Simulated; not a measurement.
# AlAs wire along [111], 14 atoms a period, H-terminated: bands by functional

What gap, if any, does the AlAs wire along [111], 14 atoms a period, H-terminated have, and how does it change with the functional?

Method: DFT PBE, plane waves, PAW; relaxation of a wire's period; PAW set soft_1, in the first sound run; inputs show where later runs differ.

## 1. The structure

The cell holds 32 atoms: 7 Al, 7 As and 18 H. Cell: a = 13.416 Å, b = 14.420 Å, c = 9.925 Å, α = 90.0°, β = 90.0°, γ = 90.0°. Vacuum lies along a and b. The structure's axis is c.

## 2. The relaxed wire

Band widths follow the bond lengths, so the wire is relaxed first. The atoms and the third cell vector are free; the box across stays fixed as vacuum. A Fermi-Dirac smearing is set since the result may be a metal. The pressure printed is a third of the stress's trace over the whole box, vacuum included; only the stress along the axis is relaxed.

Input file input.yaml:

```yaml
crystal:
  lattice:
    - [13.416, 0.0, 0.0]
    - [0.0, 14.42, 0.0]
    - [0.0, 0.0, 9.9246511274]
  atoms:
    - { symbol: Al, position: [0.348978804, 0.419545184, 0.0] }
    - { symbol: Al, position: [0.499982153, 0.662880416, 0.0] }
    - { symbol: As, position: [0.348978804, 0.419545184, 0.25] }
    - { symbol: As, position: [0.499982153, 0.662880416, 0.25] }
    - { symbol: As, position: [0.650985502, 0.419545184, 0.25] }
    - { symbol: H, position: [0.253428742, 0.633093575, 0.28060268] }
    - { symbol: H, position: [0.499982153, 0.235783634, 0.28060268] }
    - { symbol: H, position: [0.746535564, 0.633093575, 0.28060268] }
    - { symbol: H, position: [0.25464594, 0.368874101, 0.302058925] }
    - { symbol: H, position: [0.499982153, 0.764222581, 0.302058925] }
    - { symbol: H, position: [0.745318365, 0.368874101, 0.302058925] }
    - { symbol: Al, position: [0.348978804, 0.581768672, 0.333333333] }
    - { symbol: Al, position: [0.499982153, 0.338433439, 0.333333333] }
    - { symbol: Al, position: [0.650985502, 0.581768672, 0.333333333] }
    - { symbol: As, position: [0.348978804, 0.581768672, 0.583333333] }
    - { symbol: As, position: [0.499982153, 0.338433439, 0.583333333] }
    - { symbol: As, position: [0.650985502, 0.581768672, 0.583333333] }
    - { symbol: H, position: [0.25464594, 0.53109759, 0.635392258] }
    - { symbol: H, position: [0.348978804, 0.683110837, 0.635392258] }
    - { symbol: H, position: [0.405649289, 0.287762357, 0.635392258] }
    - { symbol: H, position: [0.594315016, 0.287762357, 0.635392258] }
    - { symbol: H, position: [0.650985502, 0.683110837, 0.635392258] }
    - { symbol: H, position: [0.745318365, 0.53109759, 0.635392258] }
    - { symbol: Al, position: [0.499982153, 0.500656928, 0.666666667] }
    - { symbol: As, position: [0.499982153, 0.500656928, 0.916666667] }
    - { symbol: H, position: [0.253428742, 0.470870086, 0.947269347] }
    - { symbol: H, position: [0.348978804, 0.316895378, 0.947269347] }
    - { symbol: H, position: [0.404432091, 0.714205319, 0.947269347] }
    - { symbol: H, position: [0.595532215, 0.714205319, 0.947269347] }
    - { symbol: H, position: [0.650985502, 0.316895378, 0.947269347] }
    - { symbol: H, position: [0.746535564, 0.470870086, 0.947269347] }
    - { symbol: Al, position: [0.650985502, 0.419545184, 0.0] }
kpoints:
  mp_grid: { grid: [1, 1, 9] }
scf:
  occupations: { method: fermi_dirac, width: 0.05 }
hamiltonian:
  xc: pbe
  pseudopotentials: { kind: paw, paw: { folder: soft_1 } }
relax:
  cell: { fix: [a, b, alpha, beta, gamma] }
  max_steps: 45
  f_tol: 0.03
```

The run is started by

```sh
$ dft run input.yaml --threads 4 --pin off --max-ram 16384MiB --backend cpu --events-out ev --progress --plain --runs-dir out
```

Numbers of over 12 decimals in the logs are rounded to 6 here.

Output:

```text
Engine: dft, aarch64-unknown-linux-gnu
Pseudopotentials: kind: paw
Pseudopotential: Al, paw, valence charge 3, recommended cutoff 420 eV (normal), soft_1/Al.paw
Pseudopotential: As, paw, valence charge 15, recommended cutoff 420 eV (normal), soft_1/As.paw
Pseudopotential: H, paw, valence charge 1, recommended cutoff 420 eV (normal), soft_1/H.paw
Functional definition: PBE
  parameter kappa = 0.804
  parameter beta = 0.066725
  exchange = pbe_x(kappa = kappa, mu = beta*pi^2/3)
  correlation = pbe_c(beta = beta)
Crystal: 32 atoms, lattice volume = 1920.010 Å³
Basis set: ecut = 420 eV, 37525 PW (Γ), exchange–correlation on 180×200×144 points (8 copies of the dense FFT grid, shifted against one another)
Bands: 104, of which v1, the nominal top of the filled ones, is band 72 counted from 1 (71 counted from 0)
Symmetry: 2 space group operations
Space group: Pm (ITA 6), of the structure as read, at distance tolerance 1.2e-4 Å
k-points: 5 of 9 (time reversal used)
Non-local potential: Al, projectors of the file, l = 0: 2, l = 1: 2, l = 2: 1
Non-local potential: As, projectors of the file, l = 0: 2, l = 1: 2, l = 2: 3, l = 3: 1
Non-local potential: H, projectors of the file, l = 0: 2, l = 1: 1
PAW form: soft (Blöchl's): semilocal exchange-correlation on the pseudo side does not see the compensation charge
PAW one-centre angular grid: Al, 110 points (default); XC on 64 Gauss nodes
PAW one-centre angular grid: As, 590 points (default); XC on 64 Gauss nodes
PAW one-centre angular grid: H, 110 points (default); XC on 64 Gauss nodes
Initial density: superposition of atomic densities (neutral atoms: chi_scale 0, normalization atom)
Initial wavefunctions: pseudopotential atomic-orbital guess
Functional: x = pbe(κ = 0.804, μ = 0.219515), c = pbe(β = 0.066725)
SCF iter   1: F=—  HF=-38047.805079 eV  |F-HF|=—  |Δ(HF+E_count)|=         —  Δρ=3.29e-2  dr2=2.31e1  ethr=3.10e-3  ⟨swp⟩=7.0  Hψ=2424  notcnv=0  defer=18
preconditioner: auto → Resta (q_TF=auto, 1.772 Å⁻¹)  ε∞=1.6  [insulator: Δε(μ)=3.680 eV  Ē_g=9.737 eV  σ=0.050 eV  W_gap=1.00  n_scr=178 (ndim 8)  ℏωp=7.3 eV  f_vac=0.627  D(μ)=0.00/eV (n_scr^D=0)  ε∞_Penn≈1.6  vacuum switching on, ρ_ref=6.9e-3 e/Å³]
SCF iter   2: F=—  HF=-38040.857197 eV  |F-HF|=—  |Δ(HF+E_count)|=    6.95e0  Δρ=1.31e-2  dr2=3.76e0  ethr=3.10e-3  ⟨swp⟩=3.0  Hψ=791  notcnv=0  defer=140
SCF iter   3: F=—  HF=-38039.811448 eV  |F-HF|=—  |Δ(HF+E_count)|=    1.05e0  Δρ=3.22e-3  dr2=5.19e-1  ethr=2.61e-3  ⟨swp⟩=3.0  Hψ=755  notcnv=0  defer=140
SCF iter   4: F=—  HF=-38039.702041 eV  |F-HF|=—  |Δ(HF+E_count)|=   1.09e-1  Δρ=1.23e-3  dr2=2.52e-2  ethr=3.61e-4  ⟨swp⟩=4.0  Hψ=580  notcnv=0  defer=140
SCF iter   5: F=—  HF=-38039.706547 eV  |F-HF|=—  |Δ(HF+E_count)|=   4.51e-3  Δρ=2.78e-4  dr2=2.99e-3  ethr=1.75e-5  ⟨swp⟩=3.8  Hψ=848  notcnv=0  defer=122
SCF iter   6: F=—  HF=-38039.706426 eV  |F-HF|=—  |Δ(HF+E_count)|=   1.21e-4  Δρ=9.95e-5  dr2=3.24e-4  ethr=2.08e-6  ⟨swp⟩=2.0  Hψ=608  notcnv=0  defer=122
SCF iter   7: F=—  HF=-38039.706503 eV  |F-HF|=—  |Δ(HF+E_count)|=   7.71e-5  Δρ=3.65e-5  dr2=2.41e-5  ethr=2.25e-7  ⟨swp⟩=2.0  Hψ=559  notcnv=0  defer=122
SCF iter   8: F=—  HF=-38039.706457 eV  |F-HF|=—  |Δ(HF+E_count)|=   4.64e-5  Δρ=8.55e-6  dr2=1.88e-6  ethr=1.68e-8  ⟨swp⟩=2.4  Hψ=776  notcnv=0  defer=122
SCF iter   9: F=—  HF=-38039.706458 eV  |F-HF|=—  |Δ(HF+E_count)|=   1.03e-6  Δρ=2.76e-6  dr2=2.07e-7  ethr=1.31e-9  ⟨swp⟩=2.0  Hψ=683  notcnv=0  defer=122
SCF iter  10: F=-38039.706458 eV  HF=-38039.706458 eV  |F-HF|=3.01e-9  |Δ(HF+E_count)|=   2.28e-7  Δρ=8.78e-7  dr2=3.31e-8  ethr=6.94e-11  ⟨swp⟩=4.4  Hψ=1432  notcnv=0
SCF 1 converged in 10 iterations: F = -38039.706458 eV  dr2 = 3.31e-8
  greatest PAW one-centre occupation: 0.999 electrons in one spin orbital (limit 2), on the As atom at site 16 (counted from 0), in its partial waves of l = 2
relax step   1: F+E_penalty+E_count = -38039.70645821 eV  Δ(F+E_penalty+E_count) = +0.000e0 eV  max|allowed force component| = 1.746e0 eV/Å  Δτ_max = 0.0000 Å  P = +0.051 GPa  Ω = 1920.010 Å³  fix = [a, b, alpha, beta, gamma]  reactions: a -0.047, b -0.050 GPa; alpha -0.002 GPa/rad  (10 SCF iters, dr2 threshold 1.00e-7 eV, accepted)
Crystal: 32 atoms, lattice volume = 1922.449 Å³
Basis set: ecut = 420 eV, 37557 PW (Γ), exchange–correlation on 180×200×144 points (8 copies of the dense FFT grid, shifted against one another)
Initial density: handed on by an earlier stage of this run
Initial wavefunctions: those handed on with the density
iter 1 solved again at ethr=3.23e-4 eV; its pass at ethr=3.10e-3 eV (dr2=4.66e-1 eV) is discarded
SCF iter   1: F=—  HF=-38040.982051 eV  |F-HF|=—  |Δ(HF+E_count)|=         —  Δρ=4.56e-3  dr2=4.72e-1  ethr=3.23e-4  ⟨swp⟩=4.8  Hψ=2599  notcnv=0
preconditioner: auto → Resta (q_TF=auto, 1.771 Å⁻¹)  ε∞=1.6  [insulator: Δε(μ)=3.245 eV  Ē_g=9.108 eV  σ=0.050 eV  W_gap=1.00  n_scr=178 (ndim 8)  ℏωp=7.3 eV  f_vac=0.675  D(μ)=0.00/eV (n_scr^D=0)  ε∞_Penn≈1.6  vacuum switching on, ρ_ref=6.0e-3 e/Å³]
SCF iter   2: F=—  HF=-38040.851864 eV  |F-HF|=—  |Δ(HF+E_count)|=   1.30e-1  Δρ=2.08e-3  dr2=7.11e-2  ethr=3.23e-4  ⟨swp⟩=4.0  Hψ=1131  notcnv=0  defer=2
SCF iter   3: F=—  HF=-38040.841555 eV  |F-HF|=—  |Δ(HF+E_count)|=   1.03e-2  Δρ=4.43e-4  dr2=4.40e-3  ethr=4.94e-5  ⟨swp⟩=2.2  Hψ=765  notcnv=0  defer=111
SCF iter   4: F=—  HF=-38040.841181 eV  |F-HF|=—  |Δ(HF+E_count)|=   3.74e-4  Δρ=1.56e-4  dr2=6.80e-4  ethr=3.05e-6  ⟨swp⟩=2.0  Hψ=746  notcnv=0  defer=111
SCF iter   5: F=—  HF=-38040.841193 eV  |F-HF|=—  |Δ(HF+E_count)|=   1.21e-5  Δρ=4.45e-5  dr2=3.45e-5  ethr=4.73e-7  ⟨swp⟩=2.0  Hψ=538  notcnv=0  defer=111
SCF iter   6: F=—  HF=-38040.841208 eV  |F-HF|=—  |Δ(HF+E_count)|=   1.46e-5  Δρ=1.08e-5  dr2=4.20e-6  ethr=2.22e-9  ⟨swp⟩=5.0  Hψ=1770  notcnv=0
SCF iter   7: F=-38040.841208 eV  HF=-38040.841208 eV  |F-HF|=1.82e-7  |Δ(HF+E_count)|=   4.79e-7  Δρ=3.66e-6  dr2=2.82e-7  ethr=2.22e-9  ⟨swp⟩=4.0  Hψ=1467  notcnv=0
SCF 2 converged in 7 iterations: F = -38040.841208 eV  dr2 = 2.82e-7
relax step   2: F+E_penalty+E_count = -38040.84120824 eV  Δ(F+E_penalty+E_count) = -1.135e0 eV  max|allowed force component| = 4.403e-1 eV/Å  Δτ_max = 0.1948 Å  P = +0.016 GPa  Ω = 1922.449 Å³  energy of the carried Pulay correction = -2.674e-4 eV  fix = [a, b, alpha, beta, gamma]  reactions: a -0.016, b -0.021 GPa; alpha -0.001 GPa/rad  (7 SCF iters, dr2 threshold 3.20e-6 eV, accepted)
Crystal: 32 atoms, lattice volume = 1923.941 Å³
Basis set: ecut = 420 eV, 37581 PW (Γ), exchange–correlation on 180×200×144 points (8 copies of the dense FFT grid, shifted against one another)
[...]
Initial wavefunctions: pseudopotential atomic-orbital guess (no wavefunctions were taken with the density)
iter 1 solved again at ethr=2.37e-7 eV; its pass at ethr=3.10e-3 eV (dr2=3.42e-4 eV) is discarded
SCF iter   1: F=—  HF=-38041.078959 eV  |F-HF|=—  |Δ(HF+E_count)|=         —  Δρ=1.20e-5  dr2=1.14e-7  ethr=2.37e-7  ⟨swp⟩=6.0  Hψ=4037  notcnv=0
eigensolver tolerance schedule: the retry pair's looser diagonalisation over-reported the residual by 3010.31 of it (diagonalisation noise at 0.30 of the residual, at the tolerance the schedule requests for it); recorded, not acted on — ethr = c·dr2/N_el stays at c = 1.0e-1
preconditioner: auto → Resta (q_TF=auto, 1.772 Å⁻¹)  ε∞=1.6  [insulator: Δε(μ)=3.643 eV  Ē_g=9.118 eV  σ=0.050 eV  W_gap=1.00  n_scr=178 (ndim 8)  ℏωp=7.3 eV  f_vac=0.674  D(μ)=0.00/eV (n_scr^D=0)  ε∞_Penn≈1.6  vacuum switching on, ρ_ref=6.0e-3 e/Å³]
SCF iter   2: F=—  HF=-38041.079331 eV  |F-HF|=—  |Δ(HF+E_count)|=   3.72e-4  Δρ=6.02e-6  dr2=4.23e-8  ethr=7.88e-11  ⟨swp⟩=3.0  Hψ=1058  notcnv=0
SCF iter   3: F=—  HF=-38041.079518 eV  |F-HF|=—  |Δ(HF+E_count)|=   1.87e-4  Δρ=3.11e-6  dr2=6.23e-9  ethr=2.94e-11  ⟨swp⟩=3.0  Hψ=698  notcnv=0
SCF iter   4: F=—  HF=-38041.079611 eV  |F-HF|=—  |Δ(HF+E_count)|=   9.21e-5  Δρ=8.99e-7  dr2=7.06e-10  ethr=4.32e-12  ⟨swp⟩=3.0  Hψ=805  notcnv=0
SCF iter   5: F=-38041.079627 eV  HF=-38041.079626 eV  |F-HF|=8.50e-7  |Δ(HF+E_count)|=   1.55e-5  Δρ=1.54e-7  dr2=1.35e-10  ethr=1.00e-12  ⟨swp⟩=6.0  Hψ=1608  notcnv=0
SCF 7 converged in 5 iterations: F = -38041.079627 eV  dr2 = 1.35e-10
relax step   7: F+E_penalty+E_count = -38041.07962689 eV  Δ(F+E_penalty+E_count) = -1.239e-4 eV  max|allowed force component| = 1.829e-2 eV/Å  Δτ_max = 0.0000 Å  P = +0.000 GPa  Ω = 1921.008 Å³  fix = [a, b, alpha, beta, gamma]  reactions: a +0.006, b +0.001 GPa; alpha -0.001 GPa/rad  stress off target by 6.49e-3 GPa on what of the cell is left free  SCF on the basis re-selected at this cell (its energy is not comparable with the rows above)  (5 SCF iters)
basis re-selected at this cell: Δ(F+E_penalty+E_count) = -1.239e-4 eV, ΔP = +0.000 GPa vs the last step (what re-selecting the basis moved, of the pressure what is left beyond the Pulay correction that the steps carried, after the strain that the cell walked since its last selection, with what the two solves' SCF thresholds leave and, on support functions, any second-order correction that the steps lacked; it is no m [...]
SCF converged after 5 iterations
Free energy (F): -38041.079627 eV
Harris-Foulkes:  -38041.079626 eV  (|F-HF|=8.50e-7)
Internal energy: -38041.079627 eV  (E = F + TS)
E sigma→0 (E₀):  -38041.079627 eV
Fermi energy:    -2.282289 eV
--- Per-component energies (eV) ---
  E_band       = -3246.180077
  E_kinetic    = 1066.603826
  E_local      = -46010.188954  (includes V_loc(G=0)·N_el)
  E_nonlocal   = -2668.016264
  E_hartree    = 23052.496481
  E_xc         = -906.220970
  E_vxc        = -911.968253  (∫ρ·V_xc dr)
  E_paw        = -17393.325932  (= ΣΔE_a)
  E_vpaw       = -827.586935  (= ΣTr[D̂ρ^β])
  E_aug_tail   = -0.016864  (compensation charges beyond the density's cutoff)
  E_ewald      = 4817.589050
  E_smearing   = -0.000000  (= −TS)
  E_closure    = -0.000000  (closes the sum)
  Σ components = -38041.079627   (vs F -38041.079627, Δ=0.00e0)
--- Forces (eV/Å), atoms counted from 1 ---
  atom   1  Al    -0.00815370    -0.00490988     0.00688208
  atom   2  Al     0.00000000     0.00912890     0.00694512
  atom   3  As     0.00032295     0.00046492     0.00303052
  atom   4  As     0.00000000    -0.00044286     0.00298132
  atom   5  As    -0.00032295     0.00046492     0.00303052
  atom   6  H      0.00587129    -0.00330132     0.00051976
  atom   7  H      0.00000000     0.00672416     0.00051664
  atom   8  H     -0.00587129    -0.00330132     0.00051976
  atom   9  H      0.00281159     0.00162004    -0.00221516
  atom  10  H      0.00000000    -0.00314912    -0.00228742
  atom  11  H     -0.00281159     0.00162004    -0.00221516
  atom  12  Al    -0.00083697     0.00040135    -0.00312504
  atom  13  Al     0.00000000    -0.00093388    -0.00309542
  atom  14  Al     0.00083697     0.00040135    -0.00312504
  atom  15  As     0.00465985    -0.00266968    -0.01248487
  atom  16  As     0.00000000     0.00544663    -0.01258070
  atom  17  As    -0.00465985    -0.00266968    -0.01248487
  atom  18  H     -0.00796877    -0.00191687     0.00334563
  atom  19  H     -0.00225511     0.00790294     0.00330797
  atom  20  H     -0.00574112    -0.00591933     0.00337348
  atom  21  H      0.00574112    -0.00591933     0.00337348
  atom  22  H      0.00225511     0.00790294     0.00330797
  atom  23  H      0.00796877    -0.00191687     0.00334563
  atom  24  Al     0.00000000     0.00011262     0.01829160
  atom  25  As     0.00000000    -0.00000810    -0.00217506
  atom  26  H      0.00214254     0.00256350    -0.00244411
  atom  27  H      0.00359456     0.00044653    -0.00216766
  atom  28  H     -0.00128800    -0.00312330    -0.00232107
  atom  29  H      0.00128800    -0.00312330    -0.00232107
  atom  30  H     -0.00359456     0.00044653    -0.00216766
  atom  31  H     -0.00214254     0.00256350    -0.00244411
  atom  32  Al     0.00815370    -0.00490988     0.00688208
  max |Σ_I F_I| component: 3.87e-6 eV/Å
--- Stress (GPa, compression-positive) ---
        0.006040       0.000000       0.000000
        0.000000       0.001187       0.000591
        0.000000       0.000589      -0.006493
  P = ⅓ Tr σ = 0.0002 GPa (0.002 kbar)
--- Relaxed structure (6 steps of the walk, 6 accepted, 1 SCFs on fresh bases) ---
  F+E_penalty+E_count = -38041.07962689 eV   max|allowed force component| = 1.829e-2 eV/Å   (the final SCF, on the basis selected at the relaxed cell)
  cell:  # Å, volume = 1921.0075 Å³
    - [13.416, 0.0, 0.0]
    - [0.0, 14.42, 0]
    - [0.0, 0, 9.929806]
  atoms:
    - { symbol: Al, position: [0.340951, 0.415120, -0.011757] }
    - { symbol: Al, position: [0.499982, 0.671542, -0.011793] }
    - { symbol: As, position: [0.354902, 0.422751, 0.243936] }
    - { symbol: As, position: [0.499982, 0.656593, 0.243887] }
    - { symbol: As, position: [0.645062, 0.422751, 0.243936] }
    - { symbol: H, position: [0.242399, 0.638952, 0.289071] }
    - { symbol: H, position: [0.499982, 0.223992, 0.289185] }
    - { symbol: H, position: [0.757566, 0.638952, 0.289071] }
    - { symbol: H, position: [0.264773, 0.374332, 0.305138] }
    - { symbol: H, position: [0.499982, 0.753441, 0.304997] }
    - { symbol: H, position: [0.735191, 0.374332, 0.305138] }
    - { symbol: Al, position: [0.342576, 0.585283, 0.323979] }
    - { symbol: Al, position: [0.499982, 0.331584, 0.324029] }
    - { symbol: Al, position: [0.657388, 0.585283, 0.323979] }
    - { symbol: As, position: [0.357720, 0.577158, 0.579092] }
    - { symbol: As, position: [0.499982, 0.347885, 0.579107] }
    - { symbol: As, position: [0.642245, 0.577158, 0.579092] }
    - { symbol: H, position: [0.263791, 0.536667, 0.640510] }
    - { symbol: H, position: [0.348436, 0.673091, 0.640477] }
    - { symbol: H, position: [0.415331, 0.292437, 0.640516] }
    - { symbol: H, position: [0.584633, 0.292437, 0.640516] }
    - { symbol: H, position: [0.651529, 0.673091, 0.640477] }
    - { symbol: H, position: [0.736173, 0.536667, 0.640510] }
    - { symbol: Al, position: [0.499982, 0.500744, 0.699303] }
    - { symbol: As, position: [0.499982, 0.500611, 0.940102] }
    - { symbol: H, position: [0.246986, 0.475855, 0.942660] }
    - { symbol: H, position: [0.350682, 0.308972, 0.942965] }
    - { symbol: H, position: [0.396358, 0.716697, 0.942648] }
    - { symbol: H, position: [0.603606, 0.716697, 0.942648] }
    - { symbol: H, position: [0.649283, 0.308972, 0.942965] }
    - { symbol: H, position: [0.752978, 0.475855, 0.942660] }
    - { symbol: Al, position: [0.659014, 0.415120, -0.011757] }
```

The job ended after 3 min (4 threads of Arm Neoverse V1, shared host; peak memory 3.8 GiB).

Relaxation path:

```csv
step,energy less that of the first step (eV),largest force component (eV/Å),pressure (GPa),volume (Å³)
1,0.0000,1.7456,0.05,1920.01
2,-1.1347,0.4403,0.02,1922.45
3,-1.3578,0.1081,-0.01,1923.94
4,-1.3671,0.0593,-0.01,1923.03
5,-1.3718,0.0431,0.00,1922.11
6,-1.3730,0.0182,0.00,1921.01
7*,-1.3732,0.0183,0.00,1921.01
```

Relaxation steps marked * repeat the geometry before them on a plane-wave basis chosen anew for their cell, so energy and pressure can jump there.

The run keeps the 2 symmetry operations that it works with, so distortions that break them were not tested.

```csv
cell as run,before,after,change
c (Å),9.925,9.930,+0.1 %
```

The atoms that moved most (Å, along periodic axes as changes of fractional coordinates times the final cell, across vacuum about the mean position):

```csv
atom,dx,dy,dz,length
Al24,0.000,0.001,0.324,0.324
As25,0.000,-0.001,0.233,0.233
H7,0.000,-0.170,0.085,0.190
H6,-0.148,0.084,0.084,0.190
H8,0.148,0.084,0.084,0.190
Al2,0.000,0.125,-0.117,0.171
Al1,-0.108,-0.064,-0.117,0.171
Al32,0.108,-0.064,-0.117,0.171
```

This step gave:

```
cell length along the wire : 9.930 Å
```

The cell's length comes to 9.930 Å with spin left out.

[end of part 1 of 2]

[Logs are printed without paths, hosts, clocks, repeated set-up lines and the standing remarks that a program may print on its own settings, such as how far it seeks lower states.]

[Hosts, paths, dates, database ids (printed as entryN), source tags and the programs' standing remarks are cut or masked in the printed files.]
